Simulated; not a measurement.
# KMnF3 (Pm-3m): from the cell to its phonons, part 2 of 3

Aim: the vibrations of KMnF3 (Pm-3m), their spectra, and whether the structure is stable.

DFT PBEsol, scalar-relativistic, plane waves, PAW; PAW set soft_1.

So far. Step 3 (A magnetic order at the starting cell, 10 atoms): At this level the gap is 2.29 eV on the k-mesh of the self-consistent run, which can miss the band edges. The cell carries a net spin moment of 0.00 μB and an absolute one of 9.42 μB, so the moments cancel. Step 5 (The orders compared): The start carried on is the antiferromagnetic, q = (0.5, 0.5, 0.5) one.

## Step 6: Bringing the structure to rest

The cell and atoms are relaxed, since residual forces and stress would shift the frequencies.

input.yaml reads:

```yaml
crystal:
  lattice:
    - [4.1893, 4.1893, 0.0]
    - [4.1893, 0.0, 4.1893]
    - [4.1893, 0.0, -4.1893]
  atoms:
    - { symbol: K, position: [0.5, 0.25, 0.75] }
    - { symbol: K, position: [0.5, 0.75, 0.25] }
    - { symbol: Mn, position: [0.0, 0.0, 0.0], spin: 4.49 }
    - { symbol: Mn, position: [0.0, 0.5, 0.5], spin: -4.49 }
    - { symbol: F, position: [0.0, 0.25, 0.25] }
    - { symbol: F, position: [0.0, 0.75, 0.75] }
    - { symbol: F, position: [0.5, 0.75, 0.75] }
    - { symbol: F, position: [0.5, 0.25, 0.25] }
    - { symbol: F, position: [0.0, 0.25, 0.75] }
    - { symbol: F, position: [0.0, 0.75, 0.25] }
kpoints:
  mp_grid: { grid: [6, 6, 6] }
hamiltonian:
  xc: pbesol
  pseudopotentials: { kind: paw, paw: { folder: soft_1 }, xc_functional: pbe }
scf:
  occupations: { method: gaussian, width: 0.02 }
output:
  forces: true
  stress: true
  eigenvalues: true
  populations: true
  write_density: true
  write_potential: true
  elf: true
  volumetric_format: npy
magnetization:
  spin_polarized: true
relax:
  adjacent_minimum: "off"
  f_tol: 0.005
  max_steps: 80
  cell: { stress_tol: 0.05 }
```

Launch:

```sh
> dft run input.yaml --threads 4 --pin off --max-ram 10240MiB --backend cpu --events-out ev --progress --plain --runs-dir out
```

Numbers of over 12 decimals in the logs are rounded to 6 here.

Log:

```text
[...]
Crystal: 10 atoms, lattice volume = 147.046 Å³
Basis set: ecut = 420 eV, 2891 PW (Γ), exchange–correlation on 80×80×80 points (8 copies of the dense FFT grid, shifted against one another)
Bands: 60, of which v1, the nominal top of the filled ones, is band 45 counted from 1 (44 counted from 0)
Symmetry: 48 space group operations
[...]
k-points: 16 of 216
[...]
Starting moments: Σ|m| = 8.98 μB on 2 of 10 sites
[...]
SCF iter   1: F=—  HF=-15597.832235 eV  |F-HF|=—  |Δ(HF+E_count)|=         —  Δρ=1.43e-1 (↑1.43e-1 ↓1.43e-1)  dr2=1.04e2  dr2_m=2.17e-1  M=0.000 μB ∫|m|=7.922 μB  β_m=0.30  ethr=3.10e-3  ⟨swp⟩=6.9  Hψ=3745  notcnv=0  defer=5
[...]
SCF iter  12: F=-15580.607131 eV  HF=-15580.607131 eV  |F-HF|=1.01e-9  |Δ(HF+E_count)|=   5.41e-9  Δρ=6.17e-7 (↑6.17e-7 ↓6.17e-7)  dr2=2.36e-9  dr2_m=3.30e-11  M=0.000 μB ∫|m|=9.412 μB  ethr=7.58e-11  ⟨swp⟩=14.4  Hψ=6879  notcnv=0
SCF 1 converged in 12 iterations: F = -15580.607131 eV  dr2 = 2.36e-9
[...]
relax step   1: F+E_penalty+E_count = -15580.60713082 eV  Δ(F+E_penalty+E_count) = +0.000e0 eV  max|allowed force component| = 1.971e-29 eV/Å  Δτ_max = 0.0000 Å  P = -1.170 GPa  Ω = 147.046 Å³  (12 SCF iters, dr2 threshold 1.00e-7 eV, accepted)
Crystal: 10 atoms, lattice volume = 145.425 Å³
Basis set: ecut = 420 eV, 2741 PW (Γ), exchange–correlation on 80×80×80 points (8 copies of the dense FFT grid, shifted against one another)
[...]
Starting moments: Σ|m| = 8.98 μB on 2 of 10 sites; this step starts from the density that it was given
[...]
iter 1 solved again at ethr=4.12e-6 eV; its pass at ethr=3.10e-3 eV (dr2=3.71e-3 eV) is discarded
[...]
SCF iter   8: F=-15580.618721 eV  HF=-15580.618721 eV  |F-HF|=3.80e-10  |Δ(HF+E_count)|=   1.51e-8  Δρ=2.65e-7 (↑2.65e-7 ↓2.65e-7)  dr2=5.15e-10  dr2_m=3.32e-12  M=0.000 μB ∫|m|=9.399 μB  ethr=1.73e-11  ⟨swp⟩=4.9  Hψ=4584  notcnv=0
SCF 2 converged in 8 iterations: F = -15580.618721 eV  dr2 = 5.15e-10
[...]
relax step   2: F+E_penalty+E_count = -15580.61872080 eV  Δ(F+E_penalty+E_count) = -1.159e-2 eV  max|allowed force component| = 1.623e-29 eV/Å  Δτ_max = 0.0000 Å  P = -0.400 GPa  Ω = 145.425 Å³  energy of the carried Pulay correction = +3.609e-3 eV  (8 SCF iters, dr2 threshold 1.00e-6 eV, accepted)
Crystal: 10 atoms, lattice volume = 144.596 Å³
[...]
SCF iter   6: F=-15580.621594 eV  HF=-15580.621594 eV  |F-HF|=1.67e-8  |Δ(HF+E_count)|=   1.37e-7  Δρ=3.99e-6 (↑3.99e-6 ↓3.99e-6)  dr2=5.49e-8  dr2_m=1.17e-8  M=0.000 μB ∫|m|=9.392 μB  ethr=4.45e-10  ⟨swp⟩=5.8  Hψ=5383  notcnv=0
SCF 3 converged in 6 iterations: F = -15580.621594 eV  dr2 = 5.49e-8
relax step   3: F+E_penalty+E_count = -15580.62159441 eV  Δ(F+E_penalty+E_count) = -2.874e-3 eV  max|allowed force component| = 2.658e-29 eV/Å  Δτ_max = 0.0000 Å  P = +0.010 GPa  Ω = 144.596 Å³  energy of the carried Pulay correction = +5.469e-3 eV  (6 SCF iters, dr2 threshold 4.00e-7 eV, accepted)
[...]
relax step   4: F+E_penalty+E_count = -15580.61658000 eV  Δ(F+E_penalty+E_count) = +5.014e-3 eV  max|allowed force component| = 3.166e-29 eV/Å  Δτ_max = 0.0000 Å  P = -0.054 GPa  Ω = 144.596 Å³  stress off target by 5.43e-2 GPa  SCF on the basis re-selected at this cell (its energy is not comparable with the rows above)  (8 SCF iters)
[...]
relax step   5: F+E_penalty+E_count = -15580.61684629 eV  Δ(F+E_penalty+E_count) = -2.663e-4 eV  max|allowed force component| = 1.111e-28 eV/Å  Δτ_max = 0.0000 Å  P = -0.000 GPa  Ω = 144.487 Å³  energy of the carried Pulay correction = +2.477e-4 eV  (6 SCF iters, dr2 threshold 7.36e-9 eV, accepted)
[...]
SCF iter   1: F=—  HF=-15580.616814 eV  |F-HF|=—  |Δ(HF+E_count)|=         —  Δρ=5.46e-7 (↑5.46e-7 ↓5.46e-7)  dr2=1.26e-9  dr2_m=1.02e-10  M=0.000 μB ∫|m|=9.392 μB  β_m=0.65  ethr=1.82e-7  ⟨swp⟩=3.6  Hψ=6197  notcnv=0  defer=1
eigensolver tolerance schedule: the retry pair's looser diagonalisation over-reported the residual by 130185.54 of it (diagonalisation noise at an unbounded share of the residual, at the tolerance the schedule requests for it); recorded, not acted on — ethr = c·dr2/N_el stays at c = 1.0e-1
[...]
SCF iter   2: F=—  HF=-15580.616814 eV  |F-HF|=—  |Δ(HF+E_count)|=   4.17e-7  Δρ=3.83e-7 (↑3.83e-7 ↓3.83e-7)  dr2=6.28e-10  dr2_m=3.78e-11  M=0.000 μB ∫|m|=9.392 μB  β_m=0.60  ethr=1.40e-12  ⟨swp⟩=3.1  Hψ=2313  notcnv=0
[...]
SCF iter   4: F=-15580.616814 eV  HF=-15580.616814 eV  |F-HF|=1.82e-12  |Δ(HF+E_count)|=  1.44e-10  Δρ=5.19e-8 (↑5.19e-8 ↓5.19e-8)  dr2=1.16e-11  dr2_m=7.19e-13  M=0.000 μB ∫|m|=9.392 μB  ethr=1.00e-12  ⟨swp⟩=7.1  Hψ=4062  notcnv=0
SCF 6 converged in 4 iterations: F = -15580.616814 eV  dr2 = 1.16e-11
relax step   6: F+E_penalty+E_count = -15580.61681352 eV  Δ(F+E_penalty+E_count) = +3.277e-5 eV  max|allowed force component| = 1.711e-28 eV/Å  Δτ_max = 0.0000 Å  P = -0.002 GPa  Ω = 144.487 Å³  stress off target by 1.90e-3 GPa  SCF on the basis re-selected at this cell (its energy is not comparable with the rows above)  (4 SCF iters)
[...]
SCF converged after 4 iterations
Magnetization: 0.0000 μB (45.0000 up, 45.0000 down)
Absolute magnetization: 9.3990 μB (∫|ρ↑−ρ↓|, with the PAW one-centre terms)
[...]
Per-site moments (μB) at R_I (Å): [(-3.4251691281114277e-16, 1.214810), (3.4251691281114233e-16, 1.214810), (4.067160, 0.859000), (-4.067160, 0.859000), (3.1822158276963864e-17, 0.859000), (-4.6584635239919966e-17, 0.859000), (-6.868235159841593e-17, 0.859000), (6.868235159841616e-17, 0.859000), (-2.2775834891811916e-16, 0.859000), (1.9251318287281795e-16, 0.859000)]
Free energy (F): -15580.616814 eV
[...]
Internal energy: -15580.616814 eV  (E = F + TS)
E sigma→0 (E₀):  -15580.616814 eV
Fermi energy:    7.877486 eV
[...]
--- Stress (GPa, compression-positive) ---
       -0.001904       0.000000       0.000000
       -0.000000      -0.001904      -0.000000
        0.000000      -0.000000      -0.001904
  P = ⅓ Tr σ = -0.0019 GPa (-0.019 kbar)
--- Band table (eV; the first three rows and the last of 32) ---
  k-point 0 ↑: bands = [... 41 lower, 5.3534, 5.3534, 6.5635, 6.5635, 9.0100, 9.5601, 9.5601, 9.5601, ... 11 higher]
  k-point 1 ↑: bands = [... 41 lower, 5.3847, 5.3847, 6.6080, 6.6080, 9.3470, 9.5517, 9.5587, 9.5587, ... 11 higher]
  k-point 2 ↑: bands = [... 41 lower, 5.4418, 5.4418, 6.6985, 6.6985, 9.5402, 9.5552, 9.5552, 10.2073, ... 11 higher]
  k-point 15 ↓: bands = [... 41 lower, 5.4967, 5.5324, 6.4627, 6.6500, 9.5789, 9.5869, 9.6013, 10.2022, ... 11 higher]
--- Relaxed structure (4 steps of the walk, 4 accepted, 2 SCFs on fresh bases) ---
  F+E_penalty+E_count = -15580.61681352 eV   max|allowed force component| = 1.711e-28 eV/Å   (the final SCF, on the basis selected at the relaxed cell)
  cell:  # Å, volume = 144.4868 Å³
    - [4.164850, 4.164850, 0]
    - [4.164850, 0, 4.164850]
    - [4.164850, 0, -4.164850]
  atoms:
    - { symbol: K, position: [0.500000, 0.250000, 0.75] }
    - { symbol: K, position: [0.500000, 0.75, 0.25] }
    - { symbol: Mn, position: [0, 0, 0] }
    - { symbol: Mn, position: [0, 0.5, 0.5] }
    - { symbol: F, position: [0, 0.250000, 0.250000] }
    - { symbol: F, position: [0, 0.75, 0.75] }
    - { symbol: F, position: [0.500000, 0.750000, 0.750000] }
    - { symbol: F, position: [0.500000, 0.25, 0.25] }
    - { symbol: F, position: [0, 0.250000, 0.75] }
    - { symbol: F, position: [0, 0.750000, 0.25] }
--- Löwdin populations: 10 sites ---
  site symbol       q [e]    m [muB]
     0      K      8.1814     0.0000
     1      K      8.1814     0.0000
     2     Mn     13.6443     4.6268
     3     Mn     13.6443    -4.6268
     4      F      7.6669     0.0000
     5      F      7.6669     0.0000
     6      F      7.6669     0.0000
     7      F      7.6669     0.0000
     8      F      7.6669     0.0000
     9      F      7.6669     0.0000
  spilling = 0.003856 (of n_electrons = 90.000000)
```

Run time: 17 s. Hardware: 4 threads of Intel Xeon Platinum 8375C at 2.90GHz (Ice Lake), shared host; peak memory 0.74 GiB.

The steps of the relaxation:

```tsv
step	energy less that of the first step (eV)	largest force component (eV/Å)	pressure (GPa)	volume (Å³)
1	0.0000	0.0000	-1.17	147.05
2	-0.0116	0.0000	-0.40	145.42
3	-0.0145	0.0000	0.01	144.60
4*	-0.0094	0.0000	-0.05	144.60
5	-0.0097	0.0000	0.00	144.49
6*	-0.0097	0.0000	0.00	144.49
```

Relaxation steps marked * repeat the geometry before them on a plane-wave basis chosen anew for their cell, so energy and pressure can jump there.

Forces are held to the 48 operations that the run works with; a distortion that breaks them can't arise in this run.

```tsv
cell as run	before	after	change
a (Å)	5.925	5.890	-0.6 %
b (Å)	5.925	5.890	-0.6 %
c (Å)	5.925	5.890	-0.6 %
volume (Å³/atom)	14.70	14.45	-1.7 %
```

This step gave:

```
absolute magnetization : 9.399 μB
pressure               : -0.001904 GPa
gap on the k-mesh      : 2.265 eV
volume per atom        : 14.45 Å³
gap by spin            : 2.265, 2.265 eV
direct gap on mesh     : 2.447 eV
```

Spin density in the bc plane at fractional x = 1.000, with atoms of Mn and F within 0.2 Å of it.

Ten even steps from '0' (-8.03 × 1e0 e/Å³) to '9' (8.03 × 1e0 e/Å³), each cell a mean:
```
8655544554455557
5555445555444555
5555555545555455
5545545444545545
5445444444544545
4455544444455544
4555444334444554
5554444103444455
4554444213444555
4455544444445554
5444454444444544
5545445444545545
5545545445555555
5554445555544555
6555544555445556
9655554454455558
```
Columns run along b (5.9 Å), rows up along c (5.9 Å). Atoms in or near the plane, at fractional coordinates: Mn at (0.00, 0.00), Mn at (0.50, 0.50), F at (0.25, 0.25), F at (0.75, 0.75), F at (0.25, 0.75), F at (0.75, 0.25).

ELF of down spins in the bc plane at fractional x = 1.000, with atoms of Mn and F within 0.2 Å of it. It is the smooth field of the valence electrons, not physical close to the nuclei.

Ten even steps from '0' (0.00) to '9' (0.81), each cell a mean:
```
9711210000122049
5227874001588514
0279997103899950
0598797103987982
0599894112788982
0379851332379851
0024313564223310
0000024786310000
0011114675311100
0257632443147740
0489983121599971
0598796103887982
0498897104998971
2159985102799721
8514542000355227
9820000000000059
```
Columns run along b (5.9 Å), rows up along c (5.9 Å). Atoms in or near the plane, at fractional coordinates: Mn at (0.00, 0.00), Mn at (0.50, 0.50), F at (0.25, 0.25), F at (0.75, 0.75), F at (0.25, 0.75), F at (0.75, 0.25).

Valence density in the bc plane at fractional x = 1.000, with atoms of Mn and F within 0.2 Å of it. It is the smooth field of the valence electrons, not physical close to the nuclei.

Ten steps, logarithmic in the rise over the least value, from '_' (0 e/Å³) to '@' (25 e/Å³), each cell a mean:
```
@@**--..________________....==%%
++--::::::..________..::::::::==
....--++**==..____..--++**==::..
__..==##%%**::____..==##%%**::..
__..--**##++::......==**##++::__
____::--==--::----::::====--..__
______......--**##++::......____
__________..++@@@@##--..________
________....==%%@@**--..________
____..::::::::==++--::::::..____
__..--++**==::......--++**==..__
__..==##%%**::..__..==##%%**::__
....==**##++::____..--**##++::..
--::::====--..______::--==--::--
##++::......__________......--**
@@##--..__________________..++@@
```
Columns run along b (5.9 Å), rows up along c (5.9 Å). Atoms in or near the plane, at fractional coordinates: Mn at (0.00, 0.00), Mn at (0.50, 0.50), F at (0.25, 0.25), F at (0.75, 0.75), F at (0.25, 0.75), F at (0.75, 0.25).

In this step the volume went from 14.70 to 14.45 Å³/atom.

## Step 7: Tight relaxation

Phonons need a cell at rest on their own settings, so the relaxation is repeated with tight tolerances on forces and stress, using the mesh and the filling of the phonon run that follows.

input.yaml reads:

```yaml
crystal:
  lattice:
    - [4.1648504375, 4.1648504375, 0.0]
    - [4.1648504375, 0.0, 4.1648504375]
    - [4.1648504375, 0.0, -4.1648504375]
  atoms:
    - { symbol: K, position: [0.5, 0.25, 0.75] }
    - { symbol: K, position: [0.5, 0.75, 0.25] }
    - { symbol: Mn, position: [0.0, 0.0, 0.0], spin: 4.47 }
    - { symbol: Mn, position: [0.0, 0.5, 0.5], spin: -4.47 }
    - { symbol: F, position: [0.0, 0.25, 0.25] }
    - { symbol: F, position: [0.0, 0.75, 0.75] }
    - { symbol: F, position: [0.5, 0.75, 0.75] }
    - { symbol: F, position: [0.5, 0.25, 0.25] }
    - { symbol: F, position: [0.0, 0.25, 0.75] }
    - { symbol: F, position: [0.0, 0.75, 0.25] }
kpoints:
  mp_grid: { grid: [8, 8, 8] }
hamiltonian:
  xc: pbesol
  pseudopotentials: { kind: paw, paw: { folder: soft_1 }, xc_functional: pbe }
scf:
  occupations: { method: gaussian, width: 0.02 }
output:
  forces: true
  stress: true
  eigenvalues: true
  populations: true
magnetization:
  spin_polarized: true
relax:
  adjacent_minimum: "off"
  f_tol: 0.001
  max_steps: 60
  cell: { stress_tol: 0.01 }
```

Log:

```text
[...]
Crystal: 10 atoms, lattice volume = 144.487 Å³
Basis set: ecut = 420 eV, 2741 PW (Γ), exchange–correlation on 80×80×80 points (8 copies of the dense FFT grid, shifted against one another)
Bands: 60, of which v1, the nominal top of the filled ones, is band 45 counted from 1 (44 counted from 0)
Symmetry: 48 space group operations
[...]
site symbol       q [e]    m [muB]
     0      K      8.1814     0.0000
     1      K      8.1814     0.0000
     2     Mn     13.6443     4.6268
     3     Mn     13.6443    -4.6268
     4      F      7.6669     0.0000
     5      F      7.6669     0.0000
     6      F      7.6669     0.0000
     7      F      7.6669     0.0000
     8      F      7.6669     0.0000
     9      F      7.6669     0.0000
  spilling = 0.003856 (of n_electrons = 90.000000)
[key lines of the parts left out:]
SCF converged after 5 iterations
Magnetization: 0.0000 μB (45.0000 up, 45.0000 down)
Free energy (F): -15580.616817 eV
Fermi energy:    7.877487 eV
P = ⅓ Tr σ = -0.0021 GPa (-0.021 kbar)
```

Elapsed: 10 s, on 4 threads; peak memory 0.83 GiB.

Little changed from the start: no atom moved by 0.005 Å and no cell edge by 0.1 %.

This step gave:

```yaml
pressure: -0.002090 GPa
```

The forces vanish by symmetry and the pressure is -0.002 GPa, within the tolerances set. The cell now holds 14.45 Å³/atom.

[end of part 2 of 3]

[Logs are printed without paths, hosts, clocks, repeated set-up lines and the standing remarks that a program may print on its own settings, such as how far it seeks lower states.]

[Hosts, paths, dates, database ids (printed as entryN), source tags and the programs' standing remarks are cut or masked in the printed files.]
